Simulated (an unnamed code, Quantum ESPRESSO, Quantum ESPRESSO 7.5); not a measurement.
# Ballistic transmission: vacuum gap of 5.0 Å between two Au(111) faces

How well does the junction conduct in the ballistic limit? It is: vacuum gap of 5.0 Å between two Au(111) faces.

Main program and level: Quantum ESPRESSO 7.5; plane-wave DFT, PBE, JTH PAW pseudopotentials (cross-check by the unnamed code with PAW datasets).

## Step 1: Set-up

The cell holds 12 atoms: 12 Au. Its edges and angles: a = 2.949 Å, b = 2.949 Å, c = 31.483 Å, α = 90.0°, β = 90.0°, γ = 60.0°. It derives from Au. Regions: left lead, 6 atoms (6 Au); right lead, 6 atoms (6 Au). The structure is stacked along c, and the current runs across the ab planes.

## Step 2: SCF with pw.x

One periodic cell holds a stretch of lead, the junction and more lead; the atoms stay as built.

Input file scf.in:

```
&control
  prefix = 'scf'
  outdir = './out'
  pseudo_dir = './pseudo'
  calculation = 'scf'
  tprnfor = .true.
/
&system
  ibrav = 0
  nat = 12
  ntyp = 1
  ecutwfc = 45
  ecutrho = 360
  occupations = 'smearing'
  smearing = 'mv'
  degauss = 0.01
/
&electrons
  conv_thr = 1e-07
  mixing_beta = 0.25
  electron_maxstep = 120
  mixing_mode = 'local-TF'
/
ATOMIC_SPECIES
  Au  196.9666  Au.GGA_PBE-JTH.UPF
CELL_PARAMETERS angstrom
  2.94863527754790 0.00000000000000 0.00000000000000
  1.47431763877395 2.55359305685146 0.00000000000000
  0.00000000000000 0.00000000000000 31.48305684772814
ATOMIC_POSITIONS crystal
  Au  0.000000000000 0.000000000000 0.000000000000
  Au  0.333333333000 0.333333333000 0.076471310717
  Au  0.666666667000 0.666666667000 0.152942621434
  Au  0.000000000000 0.000000000000 0.229413932151
  Au  0.333333333000 0.333333333000 0.305885242868
  Au  0.666666667000 0.666666667000 0.382356553585
  Au  0.000000000000 0.000000000000 0.541172135699
  Au  0.333333333000 0.333333333000 0.617643446415
  Au  0.666666667000 0.666666667000 0.694114757132
  Au  0.000000000000 0.000000000000 0.770586067849
  Au  0.333333333000 0.333333333000 0.847057378566
  Au  0.666666667000 0.666666667000 0.923528689283
K_POINTS automatic
  9 9 1 0 0 0
```

Run with:

```sh
$ OMP_NUM_THREADS=1 mpirun -n 4 pw.x -nk 4 -in scf.in > scf.out
```

Log:

```text
Program PWSCF v.7.5 starts
[citation notice left out]

     Parallel version (MPI & OpenMP), running on       4 processor cores
     Number of MPI processes:                 4
     Threads/MPI process:                     1

     MPI processes distributed on     1 nodes
[...]
Current dimensions of program PWSCF are:
     Max number of different atomic species (ntypx) = 10
     Max number of k-points (npk) =  40000
     Max angular momentum in pseudopotentials (lmaxx) =  4
     file Au.GGA_PBE-JTH.UPF: wavefunction(s)  6S 0S 6P 0P 5D 0D renormalized
     Message from routine setup:
     using ibrav=0 with symmetry is DISCOURAGED, use correct ibrav instead

     K-points division:     npool     =       4
     Subspace diagonalization in iterative solution of the eigenvalue problem:
     a serial algorithm will be used

     G-vector sticks info
     --------------------
     sticks:   dense  smooth     PW     G-vecs:    dense   smooth      PW
     Sum         769     379    121               184463    65229   11421

     Using Slab Decomposition

     bravais-lattice index     =            0
     lattice parameter (alat)  =       5.5721  a.u.
     unit-cell volume          =    1599.7283 (a.u.)^3
     number of atoms/cell      =           12
     number of atomic types    =            1
     number of electrons       =       132.00
     number of Kohn-Sham states=           79
     kinetic-energy cutoff     =      45.0000  Ry
     charge density cutoff     =     360.0000  Ry
     scf convergence threshold =      1.0E-07
     mixing beta               =       0.2500
     number of iterations used =            8  local-TF  mixing
     Exchange-correlation= SLA PW PBX PBC
                           (   1   4   3   4   0   0   0)

     celldm(1)=   5.572113  celldm(2)=   0.000000  celldm(3)=   0.000000
     celldm(4)=   0.000000  celldm(5)=   0.000000  celldm(6)=   0.000000

     crystal axes: (cart. coord. in units of alat)
               a(1) = (   1.000000   0.000000   0.000000 )
               a(2) = (   0.500000   0.866025   0.000000 )
               a(3) = (   0.000000   0.000000  10.677162 )

     reciprocal axes: (cart. coord. in units 2 pi/alat)
               b(1) = (  1.000000 -0.577350  0.000000 )
               b(2) = (  0.000000  1.154701  0.000000 )
               b(3) = (  0.000000  0.000000  0.093658 )

     PseudoPot. # 1 for Au read from file:
     ./pseudo/Au.GGA_PBE-JTH.UPF
     Pseudo is Projector augmented-wave + core cor, Zval = 11.0
     Generated using ATOMPAW code
     Shape of augmentation charge: SINC**2
     Using radial grid of 1127 points,  6 beta functions with:
                l(1) =   0
                l(2) =   0
                l(3) =   1
                l(4) =   1
                l(5) =   2
                l(6) =   2
     Q(r) pseudized with 0 coefficients

     atomic species   valence    mass     pseudopotential
     Au               11.00   196.96660     Au( 1.00)

      6 Sym. Ops. (no inversion) found

   Cartesian axes

     site n.     atom                  positions (alat units)
         1        Au     tau(   1) = (   0.0000000   0.0000000   0.0000000  )
         2        Au     tau(   2) = (   0.5000000   0.2886751   0.8164966  )
         3        Au     tau(   3) = (   1.0000000   0.5773503   1.6329932  )
         4        Au     tau(   4) = (   0.0000000   0.0000000   2.4494897  )
         5        Au     tau(   5) = (   0.5000000   0.2886751   3.2659863  )
         6        Au     tau(   6) = (   1.0000000   0.5773503   4.0824829  )
         7        Au     tau(   7) = (   0.0000000   0.0000000   5.7781826  )
         8        Au     tau(   8) = (   0.5000000   0.2886751   6.5946792  )
         9        Au     tau(   9) = (   1.0000000   0.5773503   7.4111758  )
        10        Au     tau(  10) = (   0.0000000   0.0000000   8.2276724  )
        11        Au     tau(  11) = (   0.5000000   0.2886751   9.0441689  )
        12        Au     tau(  12) = (   1.0000000   0.5773503   9.8606655  )

     number of k points=    12  Marzari-Vanderbilt smearing, width (Ry)=  0.0100
                       cart. coord. in units 2pi/alat
        k(    1) = (   0.0000000   0.0000000   0.0000000), wk =   0.0246914
        k(    2) = (   0.0000000   0.1283001   0.0000000), wk =   0.1481481
        k(    3) = (   0.0000000   0.2566001   0.0000000), wk =   0.1481481
        k(    4) = (   0.0000000   0.3849002   0.0000000), wk =   0.1481481
        k(    5) = (   0.0000000   0.5132002   0.0000000), wk =   0.1481481
        k(    6) = (   0.1111111   0.1924501   0.0000000), wk =   0.1481481
        k(    7) = (   0.1111111   0.3207501   0.0000000), wk =   0.2962963
        k(    8) = (   0.1111111   0.4490502   0.0000000), wk =   0.2962963
        k(    9) = (   0.1111111  -0.5773503   0.0000000), wk =   0.1481481
        k(   10) = (   0.2222222   0.3849002   0.0000000), wk =   0.1481481
        k(   11) = (   0.2222222  -0.6415003   0.0000000), wk =   0.2962963
        k(   12) = (   0.3333333  -0.5773503   0.0000000), wk =   0.0493827

     Dense  grid:   184463 G-vectors     FFT dimensions: (  36,  36, 360)

     Smooth grid:    65229 G-vectors     FFT dimensions: (  24,  24, 256)

     Estimated max dynamical RAM per process >     331.81 MB

     Estimated total dynamical RAM >       1.16 GB

     Initial potential from superposition of free atoms

     starting charge     131.9987, renormalised to     132.0000
     Starting wfcs are  216 randomized atomic wfcs
     Checking if some PAW data can be deallocated...

     total cpu time spent up to now is        5.0 secs

     per-process dynamical memory:   144.4 Mb

     Self-consistent Calculation

     iteration #  1     ecut=    45.00 Ry     beta= 0.25
     Davidson diagonalization with overlap
     ethr =  1.00E-02,  avg # of iterations =  2.7

     Threshold (ethr) on eigenvalues was too large:
     Diagonalizing with lowered threshold

     Davidson diagonalization with overlap
     ethr =  5.13E-04,  avg # of iterations =  4.9

     total cpu time spent up to now is       14.9 secs

     total energy              =   -9301.71902381 Ry
     estimated scf accuracy    <       0.76583336 Ry

     iteration #  2     ecut=    45.00 Ry     beta= 0.25
[...]
total energy              =   -9301.55089674 Ry
     estimated scf accuracy    <       0.45715162 Ry

     iteration #  3     ecut=    45.00 Ry     beta= 0.25
[...]
total energy              =   -9301.66578440 Ry
[...]
total energy              =   -9301.65279213 Ry
     estimated scf accuracy    <       0.00000272 Ry

     iteration # 15     ecut=    45.00 Ry     beta= 0.25
[...]
total energy              =   -9301.65277713 Ry
     estimated scf accuracy    <       0.00001056 Ry

     iteration # 16     ecut=    45.00 Ry     beta= 0.25
[...]
total energy              =   -9301.65278497 Ry
     estimated scf accuracy    <       0.00000151 Ry

     iteration # 17     ecut=    45.00 Ry     beta= 0.25
[...]
total energy              =   -9301.65278487 Ry
     estimated scf accuracy    <       0.00000027 Ry

     iteration # 18     ecut=    45.00 Ry     beta= 0.25
[...]
End of self-consistent calculation

          k = 0.0000 0.0000 0.0000 (  8065 PWs)   bands (ev):

     3.8301   4.0161   4.2957   4.6545   5.0574   5.4790   5.8302   6.0827
     6.1910   6.2178   6.4656   6.4772   8.4607   8.4643   8.5597   8.5752
     8.6041   8.6041   8.6421   8.6421   8.6442   8.6576   8.6576   8.7125
     8.7125   8.7295   8.7295   8.7733   8.7928   8.7928   8.8123   8.8123
     8.8549   8.8549   8.9087   8.9087   8.9203   8.9203   8.9553   9.2677
     9.2677   9.2678   9.2678   9.3520   9.8901   9.9447   9.9447   9.9481
     9.9481   9.9794   9.9794  10.0347  10.0347  10.1301  10.1301  10.2545
    10.2545  10.4096  10.4096  10.5924  10.5924  10.7686  10.7801  10.7801
    10.9454  10.9454  11.0899  11.0899  11.1050  11.1050  11.5338  12.7327
    13.2046  16.3632  17.2182  19.0239  19.4571  21.8961  22.0532

          k = 0.0000 0.1283 0.0000 (  8075 PWs)   bands (ev):

     4.1863   4.3682   4.6421   4.9945   5.3926   5.8128   6.1629   6.4038
     6.4927   6.5092   6.7765   6.7873   8.1764   8.2709   8.3062   8.3994
     8.4388   8.4548   8.5021   8.5215   8.5846   8.6371   8.7158   8.7676
     8.7795   8.8179   8.8268   8.8509   8.8532   8.8720   8.9087   8.9287
     8.9416   8.9623   8.9690   9.0204   9.0588   9.0614   9.1118   9.1295
     9.1600   9.2085   9.3292   9.4444   9.4485   9.6525   9.6804   9.6940
     9.8159   9.8330   9.9276   9.9515   9.9691  10.0779  10.0789  10.1685
    10.2380  10.2791  10.4134  10.4245  10.5236  10.6042  10.7631  10.7933
    10.9613  10.9952  11.1031  11.1202  11.3976  12.0211  12.6175  13.8036
    13.8970  16.4978  17.3624  19.2248  19.6581  22.1353  22.2451

          k = 0.0000 0.2566 0.0000 (  8128 PWs)   bands (ev):

     5.1442   5.3027   5.5393   5.8406   6.1806   6.5407   6.8326   6.9857
     7.0872   7.1998   7.4252   7.4282   7.6402   7.7817   7.9417   8.0742
     8.1372   8.1487   8.2308   8.2854   8.3504   8.4351   8.4549   8.6409
     8.7985   8.8250   8.8924   8.9152   8.9191   8.9449   8.9868   9.0216
     9.0516   9.0625   9.1359   9.1689   9.2231   9.3392   9.3682   9.4119
     9.4708   9.4761   9.5223   9.5434   9.6207   9.6593   9.6924   9.7205
     9.7684   9.8167   9.8914   9.9553  10.0156  10.1246  10.1649  10.2210
    10.3080  10.3884  10.4354  10.4798  10.6262  10.7450  10.8141  10.9911
    11.1306  11.1560  11.2492  11.7432  12.3454  13.1227  13.8154  14.9539
    15.6787  17.1880  17.9788  19.8021  20.3159  22.3895  22.6587

          k = 0.0000 0.3849 0.0000 (  8122 PWs)   bands (ev):

     6.0911   6.2229   6.4020   6.5758   6.6697   6.7574   6.8592   6.9767
     7.1032   7.1370   7.2288   7.2880   7.3890   7.5100   7.5709   7.6402
     7.8340   8.0647   8.2494   8.3909   8.5577   8.6867   8.7216   8.7559
     8.7883   8.8020   8.8983   8.9086   8.9582   9.0602   9.0670   9.1943
     9.2616   9.3227   9.3746   9.4878   9.6136   9.7230   9.8697   9.9432
    10.0711  10.1302  10.1929  10.2793  10.2828  10.4037  10.4113  10.4629
    10.4727  10.4951  10.5096  10.5420  10.5880  10.6210  10.6230  10.6902
    10.7211  10.7349  10.7698  10.8394  10.9256  10.9528  11.0466  11.1814
    11.2099  11.2555  11.9658  12.6567  13.4213  14.2680  14.9874  15.9001
    17.4384  18.1947  18.9700  19.1515  19.4145  19.6110  19.9930

          k = 0.0000 0.5132 0.0000 (  8166 PWs)   bands (ev):

     6.2680   6.4084   6.5507   6.6071   6.6522   6.7834   6.8245   6.8341
     6.9100   6.9431   6.9859   7.0645   7.1059   7.3118   7.4049   7.4366
     7.6369   7.9404   8.1890   8.3570   8.4768   8.5634   8.6494   8.6835
     8.7013   8.7688   8.9386   8.9467   9.1417   9.1724   9.3067   9.4340
     9.5334   9.7227   9.7587  10.0146  10.0236  10.2254  10.3273  10.5044
    10.6045  10.6765  10.8265  10.9093  10.9639  10.9728  10.9871  11.0028
    11.0183  11.0225  11.0512  11.0873  11.1193  11.1539  11.2019  11.2038
    11.2649  11.2940  11.5256  11.5258  11.7916  12.1404  12.4326  12.6071
    12.7105  12.9447  13.4193  14.0584  14.8013  15.3477  15.5379  15.6215
    15.8777  16.1902  16.5692  16.7991  17.2155  17.5833  17.9638

          k = 0.1111 0.1925 0.0000 (  8096 PWs)   bands (ev):

     4.8553   5.0242   5.2781   5.6055   5.9793   6.3834   6.7286   6.9498
     7.0037   7.0069   7.2966   7.3056   7.9332   7.9411   8.0796   8.0854
     8.1552   8.2251   8.2423   8.2494   8.3329   8.3527   8.4734   8.4893
     8.6335   8.7375   8.7780   8.8827   8.9385   8.9483   8.9775   8.9932
     9.0128   9.0849   9.0960   9.1192   9.1656   9.2156   9.2693   9.3436
     9.3480   9.4216   9.4948   9.5240   9.5696   9.6780   9.6897   9.6983
     9.7095   9.7984   9.8077   9.8135  10.0238  10.1143  10.1301  10.1883
    10.2561  10.3557  10.3898  10.4840  10.5772  10.6757  10.8465  10.8973
    10.9947  11.0148  11.1750  11.6421  12.0934  12.8551  13.5215  14.7141
    15.1635  16.9458  17.7288  19.6526  20.0667  22.5477  22.5544

[...]
the Fermi energy is    13.0493 ev

!    total energy              =   -9301.65278497 Ry
     total all-electron energy =     -9301.652785 Ry
     estimated scf accuracy    <       0.00000006 Ry
     smearing contrib. (-TS)   =      -0.00031481 Ry
     internal energy E=F+TS    =   -9301.65247016 Ry

     The total energy is F=E-TS. E is the sum of the following terms:
     one-electron contribution =    -437.54120885 Ry
     hartree contribution      =     374.01280465 Ry
     xc contribution           =    -133.57864868 Ry
     ewald contribution        =    -549.53124586 Ry
     one-center paw contrib.   =   -8555.01417143 Ry

     convergence has been achieved in  18 iterations

     Forces acting on atoms (cartesian axes, Ry/au):

     atom    1 type  1   force =     0.00000000    0.00000000    0.00274071
     atom    2 type  1   force =     0.00000000    0.00000000   -0.00230356
     atom    3 type  1   force =     0.00000000    0.00000000    0.00224578
     atom    4 type  1   force =     0.00000000    0.00000000    0.00043463
     atom    5 type  1   force =     0.00000000    0.00000000   -0.00124727
     atom    6 type  1   force =     0.00000000    0.00000000   -0.00022643
     atom    7 type  1   force =     0.00000000    0.00000000    0.00052845
     atom    8 type  1   force =     0.00000000    0.00000000    0.00138972
     atom    9 type  1   force =     0.00000000    0.00000000   -0.00043497
     atom   10 type  1   force =     0.00000000    0.00000000   -0.00240549
     atom   11 type  1   force =     0.00000000    0.00000000    0.00199902
     atom   12 type  1   force =     0.00000000    0.00000000   -0.00272059

     Total force =     0.006264     Total SCF correction =     0.001339
     SCF correction compared to forces is large: reduce conv_thr to get better values

[...]
=------------------------------------------------------------------------------=
   JOB DONE.
=------------------------------------------------------------------------------=
```

It took 2.4 min on 4 MPI ranks of Arm Neoverse V2, shared host; peak memory 1.3 GiB; 9.7 min of CPU time.

Read from the output:

* free energy: -126555.4333 eV
* Fermi energy: 13.05 eV

The program's own clock; routines nest. Time by routine:

| routine | wall time (s) | calls |
| --- | --- | --- |
| PWSCF | 145.2 | 1 |
| electrons | 139.1 | 1 |
| c_bands | 114.3 | 19 |
| cegterg | 102.4 | 57 |
| h_psi | 56.42 | 371 |
| fftw | 35.88 | 40349 |
| vloc_psi | 35.2 | 371 |
| calbec | 13.49 | 440 |
| sum_band | 10.68 | 19 |
| add_vuspsi | 10.44 | 371 |
| s_psi | 10.41 | 371 |
| h_psi:calbec | 10.39 | 371 |
| PAW_pot | 7.19 | 19 |
| init_run | 4.89 | 1 |

The run needed 18 iterations to bring the estimated error under 1e-07 Ry; the largest force on any atom, held or free, is 0.07 eV/Å.

(Continued in part 2 of 3.)

[Logs are printed without paths, hosts, clocks, repeated set-up lines and the standing remarks that a program may print on its own settings, such as how far it seeks lower states.]

[Hosts, paths, dates, database ids (printed as entryN), source tags and the programs' standing remarks are cut or masked in the printed files.]

[Maps of the electrostatic potential energy from the unnamed code leave out the sawtooth potential of an applied field or a dipole correction, so their vacuum need not be flat; planar profiles and work functions include it.]
